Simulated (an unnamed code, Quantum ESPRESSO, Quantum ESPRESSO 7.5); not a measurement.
**Thickness dependence of honeycomb BP**

What does each added layer of honeycomb BP bring in screening, and what does it do to the gap?

Program: Quantum ESPRESSO 7.5. Level of theory: plane-wave DFT, PBE, GBRV ultrasoft pseudopotentials (geometry by the unnamed code with PAW datasets; geometry under PBE and PBE-D3(BJ)). Results are calculated unless marked as measured.

## 1. Starting point

The cell holds 2 atoms: 1 P and 1 B. Cell: a = 3.210 Å, b = 3.210 Å, c = 17.000 Å, α = 90.0°, β = 90.0°, γ = 120.0°. It derives from BP. Vacuum lies along c.

This sheet is a model structure: its symmetry is held, and its stability is not tested here.

## 2. Relaxation with the unnamed code, 1 layer

The geometry comes first, from a plane-wave PAW code, so that the later runs on this slab share one structure.

File input.yaml:

```yaml
crystal:
  lattice:
    - [3.21, 0.0, 0.0]
    - [-1.605, 2.7799415461, 0.0]
    - [0.0, 0.0, 17.0]
  atoms:
    - { symbol: P, position: [0.6666666667, 0.3333333333, 0.5] }
    - { symbol: B, position: [0.3333333333, 0.6666666667, 0.5] }
kpoints:
  mp_grid: { grid: [12, 12, 1] }
hamiltonian:
  xc: pbe
scf:
  occupations: { method: fermi_dirac, width: 0.05 }
  convergence: { dr2_threshold: 1.0e-08 }
efield:
  axis: 3
  dipole_correction: true
  ramp_position: 0.97
  ramp_width: 0.04
relax:
  f_tol: 0.01
  cell: { fix: [c, alpha, beta] }
output:
  write_potential: true
  write_density: true
  volumetric_format: npy
```

Launch:

```
> dft run input.yaml --threads 2 --pin off --max-ram 4096MiB --backend cpu --events-out ev --progress --plain --runs-dir out
```

Numbers of over 12 decimals in the logs are rounded to 6 here.

The program printed:

```text
Warning: relax.cell: scf.convergence.dr2_threshold = 1e-8 eV is looser than the 2e-10 eV advised for a relaxation that steers and ends on the stress (1e-10 eV for each atom of the cell: 2). What an SCF threshold leaves in a stress goes as its square root, and in the free energy as the threshold itself, and one threshold admits the most on a small cell: [figures from the program's tests cut] Set scf.convergence.dr2_threshold to 2e-10 eV or tighter. The threshold is an SCF's pass mark: one that does not reach it within its budget of iterations ends unconverged, or closes short of it on a stop that the run arms, and scf.convergence.dr2_threshold's page says what that costs each kind of run
Engine: dft, x86_64-unknown-linux-gnu
Pseudopotentials: kind: paw
Pseudopotential: P, paw, valence charge 5, recommended cutoff 420 eV (normal), P.paw
Pseudopotential: B, paw, valence charge 3, recommended cutoff 420 eV (normal), B.paw
Functional definition: PBE
  parameter kappa = 0.804
  parameter beta = 0.066725
  exchange = pbe_x(kappa = kappa, mu = beta*pi^2/3)
  correlation = pbe_c(beta = beta)
Crystal: 2 atoms, lattice volume = 151.701 Å³
Basis set: ecut = 420 eV, 2985 PW (Γ), exchange–correlation on 48×48×240 points (8 copies of the dense FFT grid, shifted against one another)
Bands: 8, of which v1, the nominal top of the filled ones, is band 4 counted from 1 (3 counted from 0)
Symmetry: 6 space group operations
k-points: 19 of 144 (time reversal used)
Non-local potential: P, projectors of the file, l = 0: 2, l = 1: 2, l = 2: 2
Non-local potential: B, projectors of the file, l = 0: 2, l = 1: 2, l = 2: 1
PAW form: soft (Blöchl's): semilocal exchange-correlation on the pseudo side does not see the compensation charge
PAW one-centre angular grid: P, 110 points (default); XC on 64 Gauss nodes
PAW one-centre angular grid: B, 110 points (default); XC on 64 Gauss nodes
Initial density: superposition of atomic densities (neutral atoms: chi_scale 0, normalization atom), corrected by the library's trained network
Initial wavefunctions: pseudopotential atomic-orbital guess
Functional: x = pbe(κ = 0.804, μ = 0.219515), c = pbe(β = 0.066725)
SCF iter   1: F=—  HF=-911.681559 eV  |F-HF|=—  |Δ(HF+E_count)|=         —  Δρ=1.03e-3  dr2=1.75e-3  ethr=1.77e-3  p=-0.000 e·Å  D=-3.25e-4 V/Å  ΔV_dip=0.01 eV  dr2_dipole=8.73e-8  V_vac-E_F(+/−)=4.62/4.61 eV  ⟨swp⟩=6.9  Hψ=1541  notcnv=0
efield: sawtooth ramp at fractional position 0.9700 (set: `efield.ramp_position`, or a place that a band, a saddle search or an elastic batch's reference lends), width 0.0400; the density the first Hamiltonian is built on has a dipole p = -0.000 e·Å; the dipole correction subtracts the counter field D = -3.25e-4 V/Å, which shifts the + side's vacuum level by +0.01 eV against the − side's; the planar-averaged density in the ramp window peaks in size at 4.4e-5 e/Å³
preconditioner: auto → none  [insulator: Δε(μ)=0.860 eV  Ē_g=11.230 eV  σ=0.050 eV  W_gap=1.00  n_scr=8 (ndim 8)  ℏωp=8.5 eV  f_vac=0.715  D(μ)=0.00/eV (n_scr^D=0)  ε∞_Penn≈1.6]
SCF iter   2: F=—  HF=-911.683240 eV  |F-HF|=—  |Δ(HF+E_count)|=   1.68e-3  Δρ=3.83e-4  dr2=2.01e-4  ethr=2.18e-5  p=-0.000 e·Å  D=-9.66e-5 V/Å  ΔV_dip=0.00 eV  dr2_dipole=1.78e-11  V_vac-E_F(+/−)=4.64/4.64 eV  ⟨swp⟩=2.6  Hψ=471  notcnv=0
SCF iter   3: F=—  HF=-911.683565 eV  |F-HF|=—  |Δ(HF+E_count)|=   3.25e-4  Δρ=1.63e-4  dr2=3.08e-5  ethr=2.52e-6  p=-0.000 e·Å  D=-9.59e-5 V/Å  ΔV_dip=0.00 eV  dr2_dipole=2.65e-8  V_vac-E_F(+/−)=4.66/4.65 eV  ⟨swp⟩=2.7  Hψ=276  notcnv=0
SCF iter   4: F=—  HF=-911.683643 eV  |F-HF|=—  |Δ(HF+E_count)|=   7.83e-5  Δρ=2.61e-5  dr2=1.59e-6  ethr=3.84e-7  p=0.000 e·Å  D=1.14e-4 V/Å  ΔV_dip=-0.00 eV  dr2_dipole=8.73e-8  V_vac-E_F(+/−)=4.67/4.67 eV  ⟨swp⟩=2.4  Hψ=280  notcnv=0
SCF iter   5: F=—  HF=-911.683637 eV  |F-HF|=—  |Δ(HF+E_count)|=   6.01e-6  Δρ=1.53e-5  dr2=1.93e-6  ethr=1.99e-8  p=-0.000 e·Å  D=-2.23e-4 V/Å  ΔV_dip=0.00 eV  dr2_dipole=3.37e-7  V_vac-E_F(+/−)=4.67/4.67 eV  ⟨swp⟩=2.4  Hψ=244  notcnv=0
SCF iter   6: F=—  HF=-911.683637 eV  |F-HF|=—  |Δ(HF+E_count)|=   2.00e-7  Δρ=6.17e-6  dr2=1.46e-7  ethr=1.99e-8  p=0.000 e·Å  D=4.79e-5 V/Å  ΔV_dip=-0.00 eV  dr2_dipole=1.53e-8  V_vac-E_F(+/−)=4.67/4.67 eV  ⟨swp⟩=2.1  Hψ=191  notcnv=0
SCF iter   7: F=-911.683637 eV  HF=-911.683637 eV  |F-HF|=4.43e-8  |Δ(HF+E_count)|=   7.44e-8  Δρ=1.07e-6  dr2=1.89e-9  ethr=1.25e-10  p=0.000 e·Å  D=3.69e-6 V/Å  ΔV_dip=-0.00 eV  dr2_dipole=1.08e-10  V_vac-E_F(+/−)=4.67/4.67 eV  ⟨swp⟩=8.6  Hψ=992  notcnv=0
SCF 1 converged in 7 iterations: F = -911.683637 eV  dr2 = 1.89e-9
  greatest PAW one-centre occupation: 0.776 electrons in one spin orbital (limit 2), on the P atom at site 0 (counted from 0), in its partial waves of l = 0
relax step   1: F+E_penalty+E_count = -911.68363694 eV  Δ(F+E_penalty+E_count) = +0.000e0 eV  max|allowed force component| = 6.850e-6 eV/Å  Δτ_max = 0.0000 Å  P = +0.091 GPa  Ω = 151.701 Å³  fix = [c, alpha, beta]  reactions: c -0.000 GPa  (7 SCF iters, accepted)
Crystal: 2 atoms, lattice volume = 151.885 Å³
Initial density: handed on by an earlier stage of this run
Initial wavefunctions: those handed on with the density
iter 1 solved again at ethr=4.38e-7 eV; its pass at ethr=3.10e-3 eV (dr2=3.51e-5 eV) is discarded
SCF iter   1: F=—  HF=-911.683754 eV  |F-HF|=—  |Δ(HF+E_count)|=         —  Δρ=1.25e-4  dr2=3.69e-5  ethr=4.38e-7  p=0.000 e·Å  D=3.69e-6 V/Å  ΔV_dip=-0.00 eV  dr2_dipole=1.16e-10  V_vac-E_F(+/−)=4.67/4.67 eV  ⟨swp⟩=2.2  Hψ=1382  notcnv=0
efield: sawtooth ramp at fractional position 0.9700 (set: `efield.ramp_position`, or a place that a band, a saddle search or an elastic batch's reference lends), width 0.0400; the density the first Hamiltonian is built on has a dipole p = 0.000 e·Å; the dipole correction subtracts the counter field D = 3.69e-6 V/Å, which shifts the + side's vacuum level by -0.00 eV against the − side's; the planar-averaged density in the ramp window peaks in size at 1.5e-7 e/Å³
preconditioner: auto → none  [insulator: Δε(μ)=0.899 eV  Ē_g=11.233 eV  σ=0.050 eV  W_gap=1.00  n_scr=8 (ndim 8)  ℏωp=8.5 eV  f_vac=0.719  D(μ)=0.00/eV (n_scr^D=0)  ε∞_Penn≈1.6]
SCF iter   2: F=—  HF=-911.683740 eV  |F-HF|=—  |Δ(HF+E_count)|=   1.40e-5  Δρ=3.60e-5  dr2=2.39e-6  ethr=4.38e-7  p=-0.000 e·Å  D=-4.62e-6 V/Å  ΔV_dip=0.00 eV  dr2_dipole=1.33e-10  V_vac-E_F(+/−)=4.67/4.67 eV  ⟨swp⟩=2.1  Hψ=213  notcnv=0
[...]
Crystal: 2 atoms, lattice volume = 152.078 Å³
iter 1 solved again at ethr=4.87e-7 eV; its pass at ethr=3.10e-3 eV (dr2=3.90e-5 eV) is discarded
SCF iter   1: F=—  HF=-911.683773 eV  |F-HF|=—  |Δ(HF+E_count)|=         —  Δρ=1.32e-4  dr2=4.12e-5  ethr=4.87e-7  p=0.000 e·Å  D=1.13e-6 V/Å  ΔV_dip=-0.00 eV  dr2_dipole=7.45e-12  V_vac-E_F(+/−)=4.67/4.67 eV  ⟨swp⟩=2.3  Hψ=1399  notcnv=0
efield: sawtooth ramp at fractional position 0.9700 (set: `efield.ramp_position`, or a place that a band, a saddle search or an elastic batch's reference lends), width 0.0400; the density the first Hamiltonian is built on has a dipole p = 0.000 e·Å; the dipole correction subtracts the counter field D = 1.13e-6 V/Å, which shifts the + side's vacuum level by -0.00 eV against the − side's; the planar-averaged density in the ramp window peaks in size at 1.4e-7 e/Å³
preconditioner: auto → none  [insulator: Δε(μ)=0.901 eV  Ē_g=11.227 eV  σ=0.050 eV  W_gap=1.00  n_scr=8 (ndim 8)  ℏωp=8.5 eV  f_vac=0.719  D(μ)=0.00/eV (n_scr^D=0)  ε∞_Penn≈1.6]
SCF iter   2: F=—  HF=-911.683760 eV  |F-HF|=—  |Δ(HF+E_count)|=   1.29e-5  Δρ=3.80e-5  dr2=2.69e-6  ethr=4.87e-7  p=-0.000 e·Å  D=-9.74e-7 V/Å  ΔV_dip=0.00 eV  dr2_dipole=6.86e-12  V_vac-E_F(+/−)=4.67/4.67 eV  ⟨swp⟩=2.1  Hψ=213  notcnv=0
SCF iter   3: F=—  HF=-911.683750 eV  |F-HF|=—  |Δ(HF+E_count)|=   1.02e-5  Δρ=1.16e-5  dr2=1.70e-7  ethr=3.36e-8  p=0.000 e·Å  D=8.51e-7 V/Å  ΔV_dip=-0.00 eV  dr2_dipole=4.28e-12  V_vac-E_F(+/−)=4.67/4.67 eV  ⟨swp⟩=2.2  Hψ=224  notcnv=0
SCF iter   4: F=—  HF=-911.683750 eV  |F-HF|=—  |Δ(HF+E_count)|=   2.39e-8  Δρ=4.11e-6  dr2=1.71e-8  ethr=2.13e-9  p=-0.000 e·Å  D=-1.23e-6 V/Å  ΔV_dip=0.00 eV  dr2_dipole=1.06e-11  V_vac-E_F(+/−)=4.68/4.68 eV  ⟨swp⟩=2.7  Hψ=229  notcnv=0
SCF iter   5: F=-911.683750 eV  HF=-911.683750 eV  |F-HF|=1.42e-9  |Δ(HF+E_count)|=   1.37e-9  Δρ=7.32e-7  dr2=1.76e-9  ethr=1.25e-10  p=0.000 e·Å  D=5.72e-6 V/Å  ΔV_dip=-0.00 eV  dr2_dipole=2.22e-10  V_vac-E_F(+/−)=4.68/4.68 eV  ⟨swp⟩=9.2  Hψ=810  notcnv=0
SCF 3 converged in 5 iterations: F = -911.683750 eV  dr2 = 1.76e-9
relax step   3: F+E_penalty+E_count = -911.68374984 eV  Δ(F+E_penalty+E_count) = -1.796e-5 eV  max|allowed force component| = 9.188e-6 eV/Å  Δτ_max = 0.0000 Å  P = +0.000 GPa  Ω = 152.078 Å³  energy of the carried Pulay correction = -4.807e-5 eV  fix = [c, alpha, beta]  reactions: c -0.000 GPa  (5 SCF iters, accepted)
Initial wavefunctions: pseudopotential atomic-orbital guess (no wavefunctions were taken with the density)
iter 1 solved again at ethr=1.44e-6 eV; its pass at ethr=3.10e-3 eV (dr2=1.15e-4 eV) is discarded
SCF iter   1: F=—  HF=-911.683807 eV  |F-HF|=—  |Δ(HF+E_count)|=         —  Δρ=2.64e-6  dr2=2.78e-9  ethr=1.44e-6  p=0.000 e·Å  D=5.72e-6 V/Å  ΔV_dip=-0.00 eV  dr2_dipole=2.24e-10  V_vac-E_F(+/−)=4.68/4.68 eV  ⟨swp⟩=3.6  Hψ=2071  notcnv=0
efield: sawtooth ramp at fractional position 0.9700 (set: `efield.ramp_position`, or a place that a band, a saddle search or an elastic batch's reference lends), width 0.0400; the density the first Hamiltonian is built on has a dipole p = 0.000 e·Å; the dipole correction subtracts the counter field D = 5.72e-6 V/Å, which shifts the + side's vacuum level by -0.00 eV against the − side's; the planar-averaged density in the ramp window peaks in size at 1.4e-7 e/Å³
eigensolver tolerance schedule: the retry pair's looser diagonalisation over-reported the residual by 41365.52 of it (diagonalisation noise at an unbounded share of the residual, at the tolerance the schedule requests for it); recorded, not acted on — ethr = c·dr2/N_el stays at c = 1.0e-1
preconditioner: auto → none  [insulator: Δε(μ)=0.897 eV  Ē_g=11.230 eV  σ=0.050 eV  W_gap=1.00  n_scr=8 (ndim 8)  ℏωp=8.5 eV  f_vac=0.719  D(μ)=0.00/eV (n_scr^D=0)  ε∞_Penn≈1.6]
SCF iter   2: F=—  HF=-911.683798 eV  |F-HF|=—  |Δ(HF+E_count)|=   8.70e-6  Δρ=1.52e-6  dr2=2.03e-9  ethr=3.47e-11  p=-0.000 e·Å  D=-5.83e-6 V/Å  ΔV_dip=0.00 eV  dr2_dipole=2.19e-10  V_vac-E_F(+/−)=4.68/4.68 eV  ⟨swp⟩=14.2  Hψ=1345  notcnv=0
SCF iter   3: F=-911.683798 eV  HF=-911.683798 eV  |F-HF|=9.62e-10  |Δ(HF+E_count)|=  3.72e-10  Δρ=1.10e-6  dr2=3.94e-10  ethr=2.54e-11  p=0.000 e·Å  D=1.14e-6 V/Å  ΔV_dip=-0.00 eV  dr2_dipole=1.04e-11  V_vac-E_F(+/−)=4.68/4.68 eV  ⟨swp⟩=6.7  Hψ=812  notcnv=0
SCF 4 converged in 3 iterations: F = -911.683798 eV  dr2 = 3.94e-10
relax step   4: F+E_penalty+E_count = -911.68379846 eV  Δ(F+E_penalty+E_count) = -4.862e-5 eV  max|allowed force component| = 2.428e-6 eV/Å  Δτ_max = 0.0000 Å  P = +0.001 GPa  Ω = 152.078 Å³  fix = [c, alpha, beta]  reactions: c -0.000 GPa  stress off target by 9.80e-4 GPa on what of the cell is left free  SCF on the basis re-selected at this cell (its energy is not comparable with the rows above)  (3 SCF iters)
basis re-selected at this cell: Δ(F+E_penalty+E_count) = -4.862e-5 eV, ΔP = +0.000 GPa vs the last step (what re-selecting the basis moved, of the pressure what is left beyond the Pulay correction that the steps carried, after the strain that the cell walked since its last selection, with what the two solves' SCF thresholds leave and, on support functions, any second-order correction that the steps lacked; it is no m [...]
SCF converged after 3 iterations
Free energy (F): -911.683798 eV
Harris-Foulkes:  -911.683798 eV  (|F-HF|=9.62e-10)
Internal energy: -911.683795 eV  (E = F + TS)
E sigma→0 (E₀):  -911.683797 eV
Entropy (-TS):   -0.000004 eV (-0.002 meV/atom)
Fermi energy:    -2.503500 eV
Dipole field:    D = -0.000004 V/Å  (p = -0.000003 e·Å, saw-weighted, corrected)
Work function:   Φ+ = 4.6752 eV   Φ− = 4.6751 eV
Levels:          The Fermi level and band energies are counted from a zero that moves with the ramp; work functions are not
--- Per-component energies (eV) ---
  E_band       = -71.729240
  E_kinetic    = 118.413040
  E_local      = -1526.885022  (includes V_loc(G=0)·N_el)
  E_nonlocal   = 45.928895
  E_hartree    = 699.510133
  E_xc         = -92.986482
  E_vxc        = -97.888722  (∫ρ·V_xc dr)
  E_paw        = -648.085863  (= ΣΔE_a)
  E_vpaw       = -10.317840  (= ΣTr[D̂ρ^β])
  E_aug_tail   = 0.000000  (compensation charges beyond the density's cutoff)
  E_efield     = 0.000000  (sawtooth field / dipole correction)
  E_vefield    = 0.000005  (∫n·V_field dr)
  E_ewald      = 492.421504
  E_smearing   = -0.000004  (= −TS)
  E_closure    = 0.000000  (closes the sum)
  Σ components = -911.683798   (vs F -911.683798, Δ=0.00e0)
--- Forces (eV/Å), atoms counted from 1 ---
  atom   1  P     -0.00000000     0.00000000     0.00000184
  atom   2  B     -0.00000000     0.00000000     0.00000670
  max |Σ_I F_I| component: 8.54e-6 eV/Å
--- Stress (GPa, compression-positive) ---
        0.000980      -0.000000       0.000000
       -0.000000       0.000980      -0.000000
        0.000000      -0.000000      -0.000152
  P = ⅓ Tr σ = 0.0006 GPa (0.006 kbar)
--- Band table (eV; the first three rows and the last of 19) ---
  k-point 0: bands = ["-16.6293", "-7.0868", "-4.6137", "-4.6137", "0.8078", "1.6956", "1.6956", "1.9898"]
  k-point 1: bands = ["-16.5239", "-6.9724", "-5.1499", "-4.8173", "0.9247", "1.5085", "2.1212", "2.1233"]
  k-point 2: bands = ["-16.2109", "-6.6320", "-6.4113", "-5.2881", "0.9931", "1.4082", "2.5123", "2.9485"]
  k-point 18: bands = ["-13.2083", "-10.8615", "-9.2103", "-2.9520", "-2.0550", "3.4300", "4.3185", "5.4914"]
--- Relaxed structure (3 steps of the walk, 3 accepted, 1 SCFs on fresh bases) ---
  F+E_penalty+E_count = -911.68379846 eV   max|allowed force component| = 2.428e-6 eV/Å   (the final SCF, on the basis selected at the relaxed cell)
  cell:  # Å, volume = 152.0783 Å³
    - [3.213985, 1.4749009745317269e-19, 0]
    - [-1.606993, 2.783393, 0]
    - [0, 0, 17.0]
  atoms:
    - { symbol: P, position: [0.666667, 0.333333, 0.500000] }
    - { symbol: B, position: [0.333333, 0.666667, 0.500000] }
```

The job ended after 5.8 s (2 threads of AMD EPYC 7R13 (Zen 3), shared host; peak memory 0.45 GiB; 9.8 s of CPU time).

Relaxation path:

```csv
step,energy less that of the first step (eV),largest force component (eV/Å),pressure (GPa),volume (Å³)
1,0.0000,0.0000,0.09,151.70
2,-0.0001,0.0000,0.05,151.88
3,-0.0001,0.0000,0.00,152.08
4*,-0.0002,0.0000,0.00,152.08
```

Relaxation steps marked * repeat the geometry before them on a plane-wave basis chosen anew for their cell, so energy and pressure can jump there.

Forces are held to the 6 operations that the run works with; a distortion that breaks them can't arise in this run.

```csv
cell as run,before,after,change
a (Å),3.210,3.214,+0.1 %
b (Å),3.210,3.214,+0.1 %
```

The relaxed structure:

```xyz
2
Lattice="3.2140 0.0000 0.0000 -1.6070 2.7834 0.0000 0.0000 0.0000 17.0000" Properties=species:S:1:pos:R:3
P     1.6070    0.9278    8.5000
B     0.0000    1.8556    8.5000
```

This step gave:

| Quantity | Value |
| --- | --- |
| free energy | -911.6838 eV |
| Fermi energy | -2.503 eV |
| gap by band count | 0.8971 eV |
| symmetry operations | 6 |
| dipole along the normal | -3.21e-6 e·Å |
| vacuum level at the upper face over a Fermi level inside the gap | 4.675 eV |
| vacuum level at the lower face over a Fermi level inside the gap | 4.675 eV |

(Part 1 of 7 ends here.)

[Logs are printed without paths, hosts, clocks, repeated set-up lines and the standing remarks that a program may print on its own settings, such as how far it seeks lower states.]

[Hosts, paths, dates, database ids (printed as entryN), source tags and the programs' standing remarks are cut or masked in the printed files.]

[Maps of the electrostatic potential energy from the unnamed code leave out the sawtooth potential of an applied field or a dipole correction, so their vacuum need not be flat; planar profiles and work functions include it.]
